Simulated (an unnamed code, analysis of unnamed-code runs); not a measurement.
## MnCrF5 (Cc): does an added electron stay on Mn?

Aim: the energy barrier that a trapped electron meets when it moves from one Mn atom to another one nearby in MnCrF5 (Cc). The model is a cell of 56 host atoms.

Main program and level: unnamed code; plane-wave PAW DFT, PBEsol+U; relaxation of all atoms of a supercell at fixed charge in a uniform background; PAW set soft_1.

**1. The structure**

The cell holds 56 atoms: 8 Mn, 8 Cr and 40 F. Cell: a = 9.734 Å, b = 8.648 Å, c = 10.702 Å, α = 59.3°, β = 83.2°, γ = 70.9°. It derives from MnCrF5 (space group Cc). Nearest the centre at fractional (0.858, 0.393, 0.357): F31 at 1.79 Å, F28 at 1.81 Å, F55 at 2.20 Å, F43 at 2.24 Å, F35 at 2.30 Å, Cr11 at 2.55 Å, Mn3 at 2.68 Å, Mn4 at 2.68 Å.

Hubbard terms: Mn d 5.0 eV, Cr d 4.0 eV. They were chosen, not fitted, to curb self-interaction in the shells named, the trial site's among them. The two sites are Mn4 and Mn3. The cell's shortest repeat is 8.6 Å. The host's moments were started antiferromagnetic in the unit cell, high spin; both sites carry the same spin direction.

**2. The cell without the carrier**

The neutral cell is relaxed first, from small random displacements, so that bond lengths and moments with the carrier can be set beside those of a relaxed cell without it.

neutral.relax/input.yaml reads:

```yaml
crystal:
  lattice:
    - [-3.17025901, 6.30994045, 6.70012765]
    - [5.47307195, -1.0e-08, 6.69617544]
    - [8.64333097, 6.30994046, -0.00395223]
  atoms:
    - { symbol: Mn, position: [0.357731, 0.892657, 0.10733], spin: 5.0 }
    - { symbol: Mn, position: [0.357731, 0.892657, 0.60733], spin: 5.0 }
    - { symbol: Mn, position: [0.857731, 0.392657, 0.10733], spin: 5.0 }
    - { symbol: Mn, position: [0.857731, 0.392657, 0.60733], spin: 5.0 }
    - { symbol: Mn, position: [0.14267, 0.607718, 0.392269], spin: -5.0 }
    - { symbol: Mn, position: [0.14267, 0.607718, 0.892269], spin: -5.0 }
    - { symbol: Mn, position: [0.64267, 0.107718, 0.392269], spin: -5.0 }
    - { symbol: Mn, position: [0.64267, 0.107718, 0.892269], spin: -5.0 }
    - { symbol: Cr, position: [0.250367, 0.249938, 0.25018], spin: 3.0 }
    - { symbol: Cr, position: [0.250367, 0.249938, 0.75018], spin: 3.0 }
    - { symbol: Cr, position: [0.750367, 0.749938, 0.25018], spin: 3.0 }
    - { symbol: Cr, position: [0.750367, 0.749938, 0.75018], spin: 3.0 }
    - { symbol: Cr, position: [-0.00018, 0.000485, -0.000367], spin: -3.0 }
    - { symbol: Cr, position: [-0.00018, 0.000485, 0.499633], spin: -3.0 }
    - { symbol: Cr, position: [0.49982, 0.500485, -0.000367], spin: -3.0 }
    - { symbol: Cr, position: [0.49982, 0.500485, 0.499633], spin: -3.0 }
    - { symbol: F, position: [0.072831, 0.799968, 0.459508] }
    - { symbol: F, position: [0.072831, 0.799968, 0.959508] }
    - { symbol: F, position: [0.572831, 0.299968, 0.459508] }
    - { symbol: F, position: [0.572831, 0.299968, 0.959508] }
    - { symbol: F, position: [0.210737, 0.417066, 0.323364] }
    - { symbol: F, position: [0.210737, 0.417066, 0.823364] }
    - { symbol: F, position: [0.710737, 0.917066, 0.323364] }
    - { symbol: F, position: [0.710737, 0.917066, 0.823364] }
    - { symbol: F, position: [0.426636, 0.701167, 0.039263] }
    - { symbol: F, position: [0.426636, 0.701167, 0.539263] }
    - { symbol: F, position: [0.926636, 0.201167, 0.039263] }
    - { symbol: F, position: [0.926636, 0.201167, 0.539263] }
    - { symbol: F, position: [0.290492, 0.082307, 0.177169] }
    - { symbol: F, position: [0.290492, 0.082307, 0.677169] }
    - { symbol: F, position: [0.790492, 0.582307, 0.177169] }
    - { symbol: F, position: [0.790492, 0.582307, 0.677169] }
    - { symbol: F, position: [0.169624, 0.080391, 0.419661] }
    - { symbol: F, position: [0.169624, 0.080391, 0.919661] }
    - { symbol: F, position: [0.669624, 0.580391, 0.419661] }
    - { symbol: F, position: [0.669624, 0.580391, 0.919661] }
    - { symbol: F, position: [0.330339, 0.419676, 0.080376] }
    - { symbol: F, position: [0.330339, 0.419676, 0.580376] }
    - { symbol: F, position: [0.830339, 0.919676, 0.080376] }
    - { symbol: F, position: [0.830339, 0.919676, 0.580376] }
    - { symbol: F, position: [0.424355, 0.105591, 0.375823] }
    - { symbol: F, position: [0.424355, 0.105591, 0.875823] }
    - { symbol: F, position: [0.924355, 0.605591, 0.375823] }
    - { symbol: F, position: [0.924355, 0.605591, 0.875823] }
    - { symbol: F, position: [0.124355, 0.844389, 0.174134] }
    - { symbol: F, position: [0.124355, 0.844389, 0.674134] }
    - { symbol: F, position: [0.624355, 0.344389, 0.174134] }
    - { symbol: F, position: [0.624355, 0.344389, 0.674134] }
    - { symbol: F, position: [0.075866, 0.392878, 0.125645] }
    - { symbol: F, position: [0.075866, 0.392878, 0.625645] }
    - { symbol: F, position: [0.575866, 0.892878, 0.125645] }
    - { symbol: F, position: [0.575866, 0.892878, 0.625645] }
    - { symbol: F, position: [0.374177, 0.655769, 0.325645] }
    - { symbol: F, position: [0.374177, 0.655769, 0.825645] }
    - { symbol: F, position: [0.874177, 0.155769, 0.325645] }
    - { symbol: F, position: [0.874177, 0.155769, 0.825645] }
basis:
  ecutwfc: 420
  xc_grid: 2
hamiltonian:
  xc: pbesol
  hubbard:
    sites:
      - { species: Mn, l: d, u_eff: 5.0 }
      - { species: Cr, l: d, u_eff: 4.0 }
    projectors: ortho-atomic
  pseudopotentials: { kind: paw, paw: { folder: soft_1 }, xc_functional: pbe }
kpoints:
  mp_grid: { grid: [1, 1, 1] }
magnetization:
  spin_polarized: true
  initial_magnetization: 0
  spin_locking: { lock_magnetization: hard }
scf:
  occupations: { method: fermi_dirac, width: 0.01 }
  max_iter: 120
  lower_state_search: "off"
output:
  forces: true
relax:
  f_tol: 0.02
  max_steps: 70
  random_displacement: { amplitude: 0.04, seed: 7667 }
checkpoint:
  write: "../neutral.relax.run"
  compress: false
  write_wavefunctions: true
  write_every: 100000
```

The run is started by

```sh
$ dft run input.yaml --threads 8 --pin off --max-ram 17899MiB --backend cpu --events-out ev --progress --plain --runs-dir out
```

Numbers of over 12 decimals in the logs are rounded to 6 here.

What it wrote:

```text
[... repeated set-up lines and file paths are left out, and long positions are rounded to six places ...]
Engine: dft, x86_64-unknown-linux-gnu
Pseudopotentials: kind: paw
Pseudopotential: Mn, paw, valence charge 15, recommended cutoff 420 eV (normal), soft_1/Mn.paw
Pseudopotential: Cr, paw, valence charge 14, recommended cutoff 420 eV (normal), soft_1/Cr.paw
Pseudopotential: F, paw, valence charge 7, recommended cutoff 420 eV (normal), soft_1/F.paw
Functional definition: PBEsol
  exchange = pbesol_x
  correlation = pbesol_c
Crystal: 56 atoms, lattice volume = 730.677 Å³
Basis set: ecut = 420 eV, 14247 PW (Γ), exchange–correlation on 144×120×144 points (8 copies of the dense FFT grid, shifted against one another)
Bands: 312, of which v1, the nominal top of the filled ones, is band 256 counted from 1 (255 counted from 0)
Symmetry: 1 space group operations
k-points: 1
Non-local potential: Mn, projectors of the file, l = 0: 3, l = 1: 2, l = 2: 3, l = 3: 1
Non-local potential: Cr, projectors of the file, l = 0: 3, l = 1: 2, l = 2: 3, l = 3: 1
Non-local potential: F, projectors of the file, l = 0: 2, l = 1: 2, l = 2: 1
PAW form: soft (Blöchl's): semilocal exchange-correlation on the pseudo side does not see the compensation charge
PAW frozen core: Mn, regenerated for the run's functional, and the local potential with it (the file was generated under x = pbe(κ = 0.804, μ = 0.219515), c = pbe(β = 0.066725))
PAW frozen core: Cr, regenerated for the run's functional, and the local potential with it (the file was generated under x = pbe(κ = 0.804, μ = 0.219515), c = pbe(β = 0.066725))
[...]
[... 2 atoms left out ...]
  atom  31  F     -0.00239022    -0.00007217    -0.00224886
  [... 3 atoms left out ...]
  atom  35  F      0.00091758    -0.00144420     0.00034299
  [... 7 atoms left out ...]
  atom  43  F     -0.00137855    -0.00087001    -0.00238406
  [... 11 atoms left out ...]
  atom  55  F     -0.00104349     0.00134987    -0.00401080
  [... 1 atom left out ...]
  max |Σ_I F_I| component: 4.37e-5 eV/Å
--- Band table (eV) ---
  k-point 0 ↑: bands = ["-75.3792", "-75.3790", "-75.3788", "-75.3787", [... 304 left out ...] "11.8893", "11.8948", "12.6486", "12.7237"]
  k-point 0 ↓: bands = ["-75.3802", "-75.3788", "-75.3781", "-75.3778", [... 304 left out ...] "11.8896", "11.8949", "12.6487", "12.7238"]
Occupation matrices written to <dir>
--- Relaxed structure (6 steps of the walk, 4 accepted, 0 SCFs on fresh bases) ---
  F+E_penalty+E_count = -89764.26844887 eV   max|allowed force component| = 1.355e-2 eV/Å
  atoms:
    - { symbol: Mn, position: [0.357263, 0.892672, 0.107613] }
    - { symbol: Mn, position: [0.357076, 0.892575, 0.607693] }
    - { symbol: Mn, position: [0.857019, 0.392523, 0.107682] }
    - { symbol: Mn, position: [0.857311, 0.392658, 0.607619] }
[...]
- { symbol: Cr, position: [0.750262, 0.749625, 0.250747] }
[...]
- { symbol: Cr, position: [-0.000450, 0.000173, 0.500285] }
[...]
- { symbol: F, position: [0.573236, 0.299611, 0.460702] }
[...]
- { symbol: F, position: [0.925770, 0.201126, 0.539134] }
    [... 2 atoms left out ...]
    - { symbol: F, position: [0.790101, 0.582984, 0.177248] }
    [... 3 atoms left out ...]
    - { symbol: F, position: [0.669407, 0.580145, 0.419938] }
    [... 7 atoms left out ...]
    - { symbol: F, position: [0.924218, 0.605276, 0.376054] }
    [... 11 atoms left out ...]
    - { symbol: F, position: [0.874405, 0.154562, 0.326197] }
    [... 1 atom left out ...]
[key lines of the parts left out:]
SCF converged after 8 iterations
Magnetization: 0.0000 μB (256.0000 up, 256.0000 down)
Free energy (F): -89764.268449 eV
Fermi energy:    5.234484 (↑ 5.233936, ↓ 5.234988) eV
```

The job ended after 17 s (8 threads of AMD EPYC 9B45 (Zen 5), shared host; peak memory 1.8 GiB).

The largest displacement from an ideal site is 0.011 Å.

(Part 1 of 2 ends here.)

[Logs are printed without paths, hosts, clocks, repeated set-up lines and the standing remarks that a program may print on its own settings, such as how far it seeks lower states.]

[Hosts, paths, dates, database ids (printed as entryN), source tags and the programs' standing remarks are cut or masked in the printed files.]
